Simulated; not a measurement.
# Li on Nb(110), shortbridge start, 2x2 cell: work function, bands and core levels, part 2 of 4

What would XPS and UPS show for Li on Nb(110), shortbridge start, 2x2 cell?

DFT, PBE, plane-wave PAW, default files, scalar-relativistic.

So far, work function, upper face (eV): step 2 (the clean face) 4.48.

**3. Relaxation**

System of this step: LiNb16. The cell holds 17 atoms: 1 Li and 16 Nb. Cell: a = 6.620 Å, b = 5.733 Å, c = 23.972 Å, α = 90.0°, β = 90.0°, γ = 54.7°. It derives from Nb. How the cell was made: adsorbate; added: Li; site: shortbridge; coverage 0.25 monolayer; cell: 2x2; on one face. Regions: ad, 1 atom (1 Li); L1, 4 atoms (4 Nb); L2, 4 atoms (4 Nb); L3, 4 atoms (4 Nb); rest, 4 atoms (4 Nb). Vacuum lies along c.

Levels and vacuum steps follow bond lengths, so the atoms are relaxed first. 8 atoms are held to stand for the bulk. A dipole correction cancels the field between unlike faces.

The input, input.yaml:

```yaml
crystal:
  lattice:
    - [6.62, 0.0, 0.0]
    - [3.31, 4.6810468915, 0.0]
    - [0.0, 0.0, 23.9715703372]
  atoms:
    - { symbol: Li, position: [0.002496931, 0.25, 0.687129383] }
    - { symbol: Nb, position: [0.0, 0.0, 0.605783023] }
    - { symbol: Nb, position: [0.5, 0.0, 0.605783023] }
    - { symbol: Nb, position: [0.0, 0.5, 0.605783023] }
    - { symbol: Nb, position: [0.5, 0.5, 0.605783023] }
    - { symbol: Nb, position: [0.75, 0.5, 0.508145554] }
    - { symbol: Nb, position: [0.25, 0.5, 0.508145554] }
    - { symbol: Nb, position: [0.75, 0.0, 0.508145554] }
    - { symbol: Nb, position: [0.25, 0.0, 0.508145554] }
    - { symbol: Nb, position: [0.0, 0.0, 0.410508086] }
    - { symbol: Nb, position: [0.5, 0.0, 0.410508086] }
    - { symbol: Nb, position: [0.0, 0.5, 0.410508086] }
    - { symbol: Nb, position: [0.5, 0.5, 0.410508086] }
    - { symbol: Nb, position: [0.75, 0.5, 0.312870617] }
    - { symbol: Nb, position: [0.25, 0.5, 0.312870617] }
    - { symbol: Nb, position: [0.75, 0.0, 0.312870617] }
    - { symbol: Nb, position: [0.25, 0.0, 0.312870617] }
kpoints:
  mp_grid: { grid: [6, 6, 1] }
scf:
  occupations: { method: fermi_dirac, width: 0.05 }
  n_extra_bands: 14
hamiltonian:
  xc: pbe
  pseudopotentials: { kind: paw }
output:
  forces: true
  write_potential: true
  volumetric_format: []
efield:
  axis: 3
  dipole_correction: true
relax:
  f_tol: 0.03
  max_steps: 45
  constraints: [{ sites: [9, 10, 11, 12, 13, 14, 15, 16] }]
```

Command:

```bash
> dft run input.yaml --threads 8 --pin off --max-ram 20480MiB --backend cpu --events-out ev --progress --plain --runs-dir out
```

Numbers of over 12 decimals in the logs are rounded to 6 here.

The program printed:

```text
[...]
Crystal: 17 atoms, lattice volume = 742.844 Å³
Basis set: ecut = 420 eV, 14533 PW (Γ), exchange–correlation on 90×80×324 points (8 copies of the dense FFT grid, shifted against one another)
Bands: 120, of which v1, the nominal top of the filled ones, is band 106 counted from 1 (105 counted from 0)
Symmetry: 1 space group operations
[...]
k-points: 20 of 36 (time reversal used)
[...]
SCF iter   1: F=—  HF=-73033.403081 eV  |F-HF|=—  |Δ(HF+E_count)|=         —  Δρ=9.32e-3  dr2=1.21e1  ethr=1.77e-3  p=0.219 e·Å  D=5.35e-2 V/Å  ΔV_dip=-1.28 eV  dr2_dipole=1.43e-1  V_vac-E_F(+/−)=3.61/4.89 eV  ⟨swp⟩=10.4  Hψ=11517  notcnv=0
[...]
SCF iter   7: F=-73033.018225 eV  HF=-73033.018225 eV  |F-HF|=6.78e-8  |Δ(HF+E_count)|=   2.96e-7  Δρ=6.35e-6  dr2=6.29e-7  ethr=1.07e-8  p=0.220 e·Å  D=5.36e-2 V/Å  ΔV_dip=-1.29 eV  dr2_dipole=9.07e-9  V_vac-E_F(+/−)=3.22/4.51 eV  ⟨swp⟩=13.1  Hψ=21343  notcnv=0
SCF 1 converged in 7 iterations: F = -73033.018225 eV  dr2 = 6.29e-7
[...]
relax step   1: F+E_penalty+E_count = -73033.01822452 eV  Δ(F+E_penalty+E_count) = +0.000e0 eV  max|allowed force component| = 2.346e0 eV/Å  Δτ_max = 0.0000 Å  (7 SCF iters, dr2 threshold 2.25e-5 eV, accepted)
[...]
SCF iter   6: F=-73033.571297 eV  HF=-73033.571309 eV  |F-HF|=1.18e-5  |Δ(HF+E_count)|=   4.06e-6  Δρ=2.97e-5  dr2=1.83e-5  ethr=4.74e-8  p=0.317 e·Å  D=7.73e-2 V/Å  ΔV_dip=-1.85 eV  dr2_dipole=8.15e-7  V_vac-E_F(+/−)=2.67/4.53 eV  ⟨swp⟩=13.2  Hψ=24214  notcnv=0
SCF 2 converged in 6 iterations: F = -73033.571297 eV  dr2 = 1.83e-5
relax step   2: F+E_penalty+E_count = -73033.57129708 eV  Δ(F+E_penalty+E_count) = -5.531e-1 eV  max|allowed force component| = 5.302e-1 eV/Å  Δτ_max = 0.1953 Å  (6 SCF iters, dr2 threshold 1.00e-4 eV, accepted)
[...]
SCF iter   6: F=-73033.645554 eV  HF=-73033.645555 eV  |F-HF|=2.70e-7  |Δ(HF+E_count)|=   9.50e-6  Δρ=1.53e-5  dr2=3.59e-6  ethr=8.33e-9  p=0.366 e·Å  D=8.91e-2 V/Å  ΔV_dip=-2.14 eV  dr2_dipole=1.18e-7  V_vac-E_F(+/−)=2.39/4.53 eV  ⟨swp⟩=15.4  Hψ=24714  notcnv=0
SCF 3 converged in 6 iterations: F = -73033.645554 eV  dr2 = 3.59e-6
[...]
relax step   3: F+E_penalty+E_count = -73033.64555425 eV  Δ(F+E_penalty+E_count) = -7.426e-2 eV  max|allowed force component| = 1.778e-1 eV/Å  Δτ_max = 0.1948 Å  (6 SCF iters, dr2 threshold 1.76e-5 eV, accepted)
[... from here on, the SCF cycles and remarks between the steps are left out ...]
relax step   4: F+E_penalty+E_count = -73033.65907825 eV  Δ(F+E_penalty+E_count) = -1.352e-2 eV  max|allowed force component| = 3.071e-2 eV/Å  Δτ_max = 0.0447 Å  (6 SCF iters, dr2 threshold 1.98e-6 eV, accepted)
relax step   5: F+E_penalty+E_count = -73033.66283986 eV  Δ(F+E_penalty+E_count) = -3.762e-3 eV  max|allowed force component| = 4.127e-2 eV/Å  Δτ_max = 0.2000 Å  (8 SCF iters, accepted)
relax step   6: F+E_penalty+E_count = -73033.67300771 eV  Δ(F+E_penalty+E_count) = -1.017e-2 eV  max|allowed force component| = 4.661e-2 eV/Å  Δτ_max = 0.2000 Å  (8 SCF iters, accepted)
relax step   7: F+E_penalty+E_count = -73033.67859052 eV  Δ(F+E_penalty+E_count) = -5.583e-3 eV  max|allowed force component| = 4.777e-2 eV/Å  Δτ_max = 0.0862 Å  (5 SCF iters, dr2 threshold 2.17e-6 eV, accepted)
relax step   8: F+E_penalty+E_count = -73033.69170109 eV  Δ(F+E_penalty+E_count) = -1.311e-2 eV  max|allowed force component| = 4.346e-2 eV/Å  Δτ_max = 0.1950 Å  (6 SCF iters, dr2 threshold 2.28e-6 eV, accepted)
relax step   9: F+E_penalty+E_count = -73033.70350007 eV  Δ(F+E_penalty+E_count) = -1.180e-2 eV  max|allowed force component| = 3.925e-2 eV/Å  Δτ_max = 0.1962 Å  (6 SCF iters, dr2 threshold 1.56e-6 eV, accepted)
relax step  10: F+E_penalty+E_count = -73033.71152807 eV  Δ(F+E_penalty+E_count) = -8.028e-3 eV  max|allowed force component| = 2.970e-2 eV/Å  Δτ_max = 0.1957 Å  (6 SCF iters, dr2 threshold 1.26e-6 eV, accepted)
relax step  11: F+E_penalty+E_count = -73033.71152852 eV  Δ(F+E_penalty+E_count) = -4.522e-7 eV  max|allowed force component| = 2.990e-2 eV/Å  Δτ_max = 0.0000 Å  (3 SCF iters, accepted)
relax step  12: F+E_penalty+E_count = -73033.71570353 eV  Δ(F+E_penalty+E_count) = -4.175e-3 eV  max|allowed force component| = 3.014e-2 eV/Å  Δτ_max = 0.1957 Å  (8 SCF iters, accepted)
relax step  13: F+E_penalty+E_count = -73033.70803641 eV  Δ(F+E_penalty+E_count) = +7.667e-3 eV  max|allowed force component| = 1.857e-1 eV/Å  Δτ_max = 0.1950 Å  (7 SCF iters, dr2 threshold 9.08e-7 eV, rejected (line search))
relax step  14: F+E_penalty+E_count = -73033.71725328 eV  Δ(F+E_penalty+E_count) = -1.550e-3 eV  max|allowed force component| = 9.267e-3 eV/Å  Δτ_max = 0.0941 Å  (7 SCF iters, accepted)
relax step  15: F+E_penalty+E_count = -73033.71780390 eV  Δ(F+E_penalty+E_count) = -5.506e-4 eV  max|allowed force component| = 1.046e-2 eV/Å  Δτ_max = 0.0975 Å  (7 SCF iters, accepted)
SCF iter   1: F=—  HF=-73033.717870 eV  |F-HF|=—  |Δ(HF+E_count)|=         —  Δρ=3.20e-4  dr2=1.76e-3  ethr=7.91e-6  p=0.351 e·Å  D=8.54e-2 V/Å  ΔV_dip=-2.05 eV  dr2_dipole=1.32e-6  V_vac-E_F(+/−)=2.47/4.52 eV  ⟨swp⟩=2.6  Hψ=5204  notcnv=0  defer=9
[...]
SCF iter   6: F=-73033.717797 eV  HF=-73033.717797 eV  |F-HF|=1.26e-8  |Δ(HF+E_count)|=   2.03e-7  Δρ=1.28e-6  dr2=2.06e-8  ethr=4.74e-11  p=0.350 e·Å  D=8.53e-2 V/Å  ΔV_dip=-2.04 eV  dr2_dipole=1.09e-9  V_vac-E_F(+/−)=2.48/4.52 eV  ⟨swp⟩=12.9  Hψ=19618  notcnv=0
SCF 16 converged in 6 iterations: F = -73033.717797 eV  dr2 = 2.06e-8
relax step  16: F+E_penalty+E_count = -73033.71779686 eV  Δ(F+E_penalty+E_count) = +7.041e-6 eV  max|allowed force component| = 2.067e-2 eV/Å  Δτ_max = 0.0423 Å  (6 SCF iters, accepted)
NSCF: frozen V_eff on 20 k-points
[...]
SCF converged after 6 iterations
Free energy (F): -73033.717797 eV
[...]
Internal energy: -73033.546576 eV  (E = F + TS)
E sigma→0 (E₀):  -73033.632186 eV
Entropy (-TS):   -0.171221 eV (-10.072 meV/atom)
Fermi energy:    5.020959 eV
Dipole field:    D = 0.085324 V/Å  (p = 0.350272 e·Å, saw-weighted, corrected)
Work function:   Φ+ = 2.4764 eV   Φ− = 4.5218 eV
[...]
--- Forces (eV/Å), atoms counted from 1 ---
  atom   1  Li    -0.00089098     0.00003622     0.00722502
  atom   2  Nb    -0.00100988    -0.00580992    -0.00415320
  atom   3  Nb     0.00064317    -0.00651431    -0.00606604
  atom   4  Nb    -0.00028999    -0.00547545    -0.00292637
  atom   5  Nb    -0.00128445    -0.00799050     0.00528203
  atom   6  Nb    -0.00474466     0.00373062     0.00056878
  atom   7  Nb     0.00460499     0.02067365     0.00089005
  atom   8  Nb    -0.00273459     0.00639820    -0.00009310
  atom   9  Nb     0.00429576     0.00694719    -0.00196853
  atom  10  Nb     0.04633254    -0.00301006    -0.41143521
  atom  11  Nb    -0.04536947    -0.00288784    -0.40927628
  atom  12  Nb     0.00042299     0.00157165    -0.45432509
  atom  13  Nb     0.00054621    -0.00820019    -0.45472807
  atom  14  Nb    -0.00044542     0.00082467     0.44270964
  atom  15  Nb     0.00021426    -0.00043261     0.44253199
  atom  16  Nb    -0.00001243     0.00017748     0.40896773
  atom  17  Nb    -0.00028298    -0.00000318     0.43675665
  max |Σ_I F_I| component: 4.00e-5 eV/Å
--- Band table (eV; the first three rows and the last of 20) ---
  k-point 0: bands = [... 102 lower, 5.1518, 5.1746, 5.2283, 5.4907, 5.6309, 6.3151, 6.3864, 6.4635, ... 10 higher]
  k-point 1: bands = [... 102 lower, 5.1401, 5.1897, 5.3152, 5.3698, 5.4931, 5.7371, 5.8228, 5.8718, ... 10 higher]
  k-point 2: bands = [... 102 lower, 4.9717, 5.0243, 5.1112, 5.1128, 5.2071, 5.2377, 5.2528, 5.4402, ... 10 higher]
  k-point 19: bands = [... 102 lower, 4.6274, 4.6908, 4.7013, 4.7430, 4.7475, 5.0798, 5.1725, 5.2402, ... 10 higher]
--- Relaxed structure (16 steps of the walk, 15 accepted, 0 SCFs on fresh bases) ---
  F+E_penalty+E_count = -73033.71779686 eV   max|allowed force component| = 2.067e-2 eV/Å
  atoms:
    - { symbol: Li, position: [0.251161, -0.00143917, 0.702882] }
    - { symbol: Nb, position: [-0.00183211, 0.000256348, 0.601652] }
    - { symbol: Nb, position: [0.501860, 0.000297136, 0.601645] }
    - { symbol: Nb, position: [0.00196749, 0.496351, 0.603702] }
    - { symbol: Nb, position: [0.498069, 0.504218, 0.603608] }
    - { symbol: Nb, position: [0.750225, 0.499861, 0.508272] }
    - { symbol: Nb, position: [0.250235, 0.499488, 0.508272] }
    - { symbol: Nb, position: [0.750270, -0.000244461, 0.507191] }
    - { symbol: Nb, position: [0.250109, -0.000281164, 0.508511] }
    - { symbol: Nb, position: [0.0, 0.0, 0.410508086] }
    - { symbol: Nb, position: [0.5, 0.0, 0.410508086] }
    - { symbol: Nb, position: [0.0, 0.5, 0.410508086] }
    - { symbol: Nb, position: [0.500000, 0.5, 0.410508086] }
    - { symbol: Nb, position: [0.75, 0.5, 0.312870617] }
    - { symbol: Nb, position: [0.25, 0.5, 0.312870617] }
    - { symbol: Nb, position: [0.750000, 0.0, 0.312870617] }
    - { symbol: Nb, position: [0.25, 0.0, 0.312870617] }
```

Wall time 7.5 min (8 threads of Arm Neoverse V1, shared host); peak memory 3.8 GiB.

Relaxation path:

```tsv
step	energy less that of the first step (eV)	largest force component (eV/Å)
1	0.0000	2.3460
2	-0.5531	0.5302
3	-0.6273	0.1778
4	-0.6409	0.0307
5	-0.6446	0.0413
6	-0.6548	0.0466
7	-0.6604	0.0478
8	-0.6735	0.0435
9	-0.6853	0.0393
10	-0.6933	0.0297
11	-0.6933	0.0299
12	-0.6975	0.0301
13	-0.6898	0.1857
14	-0.6990	0.0093
15	-0.6996	0.0105
16	-0.6996	0.0207
```

Relaxation step 13 was tried and not accepted.

The atoms that moved most (Å):

```tsv
atom	dx	dy	dz	length
Li1	0.814	-1.177	0.378	1.480
Nb3	0.013	0.001	-0.099	0.100
Nb2	-0.011	0.001	-0.099	0.100
Nb5	0.001	0.020	-0.052	0.056
Nb4	0.001	-0.017	-0.050	0.053
Nb8	0.001	-0.001	-0.023	0.023
Nb9	0.000	-0.001	0.009	0.009
```

This step gave:

| Quantity | Value |
| --- | --- |
| free energy | -73033.7178 eV |
| energy at zero smearing | -73033.6322 eV |
| smearing term TS | 0.1712 eV |
| Fermi energy | 5.021 eV |
| symmetry operations | 1 |
| work function, upper face | 2.477 eV |
| work function, lower face | 4.521 eV |

The relaxation ends 41 meV an atom lower, with a largest force component of 0.021 eV/Å on the free atoms. For the work function, upper face, step 2 gave 4.48 eV; this run, with 17 atoms, gives 2.48 eV (-45 %).

**4. Layer-resolved bands, DOS and potential**

This is the main run. States are solved along the surface zone's path and weighed by where they lie along the normal, since photoemission sees the top layers. The cell holds 4 small cells, so the bands are unfolded.

The input, input.yaml:

```yaml
crystal:
  lattice:
    - [6.62, 0.0, 0.0]
    - [3.31, 4.6810468915, 0.0]
    - [0.0, 0.0, 23.9715703372]
  atoms:
    - { symbol: Li, position: [0.2511610985, -0.0014391725, 0.7028822866] }
    - { symbol: Nb, position: [-0.0018321099, 0.0002563476, 0.6016520307] }
    - { symbol: Nb, position: [0.5018602071, 0.0002971355, 0.6016450578] }
    - { symbol: Nb, position: [0.001967493, 0.4963513807, 0.6037020025] }
    - { symbol: Nb, position: [0.4980694084, 0.5042183689, 0.6036077392] }
    - { symbol: Nb, position: [0.7502250367, 0.4998608724, 0.5082722528] }
    - { symbol: Nb, position: [0.2502350077, 0.4994881303, 0.5082717939] }
    - { symbol: Nb, position: [0.7502695084, -0.0002444607, 0.5071906241] }
    - { symbol: Nb, position: [0.2501093295, -0.0002811645, 0.5085112523] }
    - { symbol: Nb, position: [0.0, 0.0, 0.410508086] }
    - { symbol: Nb, position: [0.5, 0.0, 0.410508086] }
    - { symbol: Nb, position: [0.0, 0.5, 0.410508086] }
    - { symbol: Nb, position: [0.5, 0.5, 0.410508086] }
    - { symbol: Nb, position: [0.75, 0.5, 0.312870617] }
    - { symbol: Nb, position: [0.25, 0.5, 0.312870617] }
    - { symbol: Nb, position: [0.75, 0.0, 0.312870617] }
    - { symbol: Nb, position: [0.25, 0.0, 0.312870617] }
kpoints:
  mp_grid: { grid: [8, 8, 1] }
scf:
  occupations: { method: fermi_dirac, width: 0.05 }
  n_extra_bands: 21
hamiltonian:
  xc: pbe
  pseudopotentials: { kind: paw }
output:
  forces: true
  write_potential: true
  volumetric_format: []
  dos:
    projected:
      site_lists:
        adsorbate: [0]
        layer_1: [1, 2, 3, 4]
        layer_2: [5, 6, 7, 8]
        layer_3: [9, 10, 11, 12]
        other_layers: [13, 14, 15, 16]
    de: 0.05
    e_range: [-30, 12]
    method: { smearing: { sigma: 0.15, scheme: gaussian } }
  eigenstates:
    kpoints:
      - [0.0, 0.0, 0.0]
      - [-0.125, 0.0, 0.0]
      - [-0.25, 0.0, 0.0]
      - [-0.375, 0.0, 0.0]
      - [0.5, 0.0, 0.0]
      - [0.375, 0.0, 0.0]
      # [... 26 more points ...]
      - [-0.14285714, 0.14285714, 0.0]
      - [-0.07142857, 0.07142857, 0.0]
    e_range: [-8.0, 4.0]
    unfold:
      supercell_matrix: [[2, 0, 0], [0, 2, 0], [0, 0, 1]]
      layers:
        axis: 3
        edges: [0.146006, 0.435008, 0.435108, 0.563866, 0.563966, 0.869746]
efield:
  axis: 3
  dipole_correction: true
```

The program printed:

```text
[...]
Crystal: 17 atoms, lattice volume = 742.844 Å³
Basis set: ecut = 420 eV, 14533 PW (Γ), exchange–correlation on 90×80×324 points (8 copies of the dense FFT grid, shifted against one another)
Bands: 127, of which v1, the nominal top of the filled ones, is band 106 counted from 1 (105 counted from 0)
Symmetry: 1 space group operations
[...]
k-points: 34 of 64 (time reversal used)
[...]
SCF iter   1: F=—  HF=-73034.017558 eV  |F-HF|=—  |Δ(HF+E_count)|=         —  Δρ=9.06e-3  dr2=1.19e1  ethr=1.77e-3  p=0.428 e·Å  D=1.04e-1 V/Å  ΔV_dip=-2.50 eV  dr2_dipole=1.84e0  V_vac-E_F(+/−)=2.45/4.95 eV  ⟨swp⟩=10.5  Hψ=20728  notcnv=0  defer=29
[...]
SCF iter   9: F=-73033.677352 eV  HF=-73033.677352 eV  |F-HF|=1.31e-8  |Δ(HF+E_count)|=   9.63e-8  Δρ=1.02e-6  dr2=1.10e-8  ethr=4.74e-11  p=0.350 e·Å  D=8.51e-2 V/Å  ΔV_dip=-2.04 eV  dr2_dipole=7.91e-11  V_vac-E_F(+/−)=2.49/4.53 eV  ⟨swp⟩=25.6  Hψ=35174  notcnv=0
WARN: efield: at this solve's end the planar-averaged density reaches 1.40e-5 e/Å³ inside the ramp window [0.9162, 0.0996] (bound 1e-5 e/Å³); the window's nearer edge stands 5.11 Å from this solve's nearest atom along the axis. Its work functions, free energy, forces, stress, dipole, levels and responses can be off, and this figure does not tell by how much. A short vacuum, a low `basis.ecutwfc` or `basis.ecutrho_ratio` and negative occupations (`scf.occupations.method`) can put density there. See the manual's quickstart, § The vacuum guard
SCF 1 converged in 9 iterations: F = -73033.677352 eV  dr2 = 1.10e-8
[...]
efield: sawtooth ramp at fractional position 0.9579 (kept from the solve that this one continues, or follows in the run), width 0.1000; the density the first Hamiltonian is built on has a dipole p = 0.350 e·Å; the dipole correction subtracts the counter field D = 8.51e-2 V/Å, which shifts the + side's vacuum level by -2.04 eV against the − side's; the planar-averaged density in the ramp window peaks in size at 1.4e-5 e/Å³
[...]
SCF converged after 9 iterations
Free energy (F): -73033.677352 eV
[...]
Internal energy: -73033.487429 eV  (E = F + TS)
E sigma→0 (E₀):  -73033.582391 eV
Entropy (-TS):   -0.189922 eV (-11.172 meV/atom)
Fermi energy:    5.032199 eV
Dipole field:    D = 0.085152 V/Å  (p = 0.349565 e·Å, saw-weighted, corrected)
Work function:   Φ+ = 2.4867 eV   Φ− = 4.5278 eV
[...]
Vacuum region:   at the solve's end the planar-averaged density reaches 1.40e-5 e/Å³ inside the ramp window [0.9162, 0.0996] (bound 1e-5 e/Å³)
[...]
--- Forces (eV/Å), atoms counted from 1 ---
  atom   1  Li    -0.00088575    -0.00000326     0.01139246
  atom   2  Nb    -0.00017232    -0.00572596    -0.00902069
  atom   3  Nb    -0.00020319    -0.00637570    -0.01099134
  atom   4  Nb    -0.00040080    -0.00033061    -0.02914643
  atom   5  Nb    -0.00125149    -0.01298030    -0.02185847
  atom   6  Nb    -0.00460972     0.00379526     0.02834485
  atom   7  Nb     0.00459072     0.01998186     0.02862288
  atom   8  Nb    -0.00249564     0.00607614     0.01288876
  atom   9  Nb     0.00417820     0.00672906     0.01530715
  atom  10  Nb     0.04946270    -0.00278819    -0.42325399
  atom  11  Nb    -0.04859595    -0.00265098    -0.42093831
  atom  12  Nb     0.00041883     0.00440937    -0.45648789
  atom  13  Nb     0.00053897    -0.01036863    -0.45645847
  atom  14  Nb    -0.00039637     0.00062617     0.44462241
  atom  15  Nb     0.00015601    -0.00046382     0.44446593
  atom  16  Nb     0.00006580     0.00008445     0.40739536
  atom  17  Nb    -0.00040048    -0.00001485     0.43509044
  max |Σ_I F_I| component: 2.53e-5 eV/Å
--- Band table (eV; the first three rows and the last of 34) ---
  k-point 0: bands = [... 102 lower, 5.1635, 5.1867, 5.2372, 5.5034, 5.6418, 6.3292, 6.3985, 6.4782, ... 17 higher]
  k-point 1: bands = [... 102 lower, 5.1930, 5.2263, 5.2656, 5.3981, 5.5603, 5.9720, 6.0499, 6.0888, ... 17 higher]
  k-point 2: bands = [... 102 lower, 5.0939, 5.1091, 5.1131, 5.3323, 5.4094, 5.4108, 5.4863, 5.5621, ... 17 higher]
  k-point 33: bands = [... 102 lower, 4.6377, 4.7015, 4.7125, 4.7535, 4.7596, 5.0935, 5.1857, 5.2533, ... 17 higher]
```

Run time: 3.1 min. Hardware: 8 threads; peak memory 5.8 GiB; 24 min of CPU time.

The column dr2 measures how far the density is from self-consistency, as an energy; F and HF (Harris–Foulkes) agree once it is small.

Numbers from this step:

- free energy: -73033.6774 eV
- energy at zero smearing: -73033.5824 eV
- smearing term TS: 0.1899 eV
- Fermi energy: 5.032 eV
- share of occupied states in no projected shell: 0.0083 of the occupied states in the window
- DOS at the Fermi level: 23.14 states/eV/cell
- work function, upper face: 2.487 eV
- work function, lower face: 4.528 eV

(Part 2 of 4 ends here.)

[Logs are printed without paths, hosts, clocks, repeated set-up lines and the standing remarks that a program may print on its own settings, such as how far it seeks lower states.]

[Hosts, paths, dates, database ids (printed as entryN), source tags and the programs' standing remarks are cut or masked in the printed files.]

[Maps of the electrostatic potential energy from the program leave out the sawtooth potential of an applied field or a dipole correction, so their vacuum need not be flat; work functions include it.]
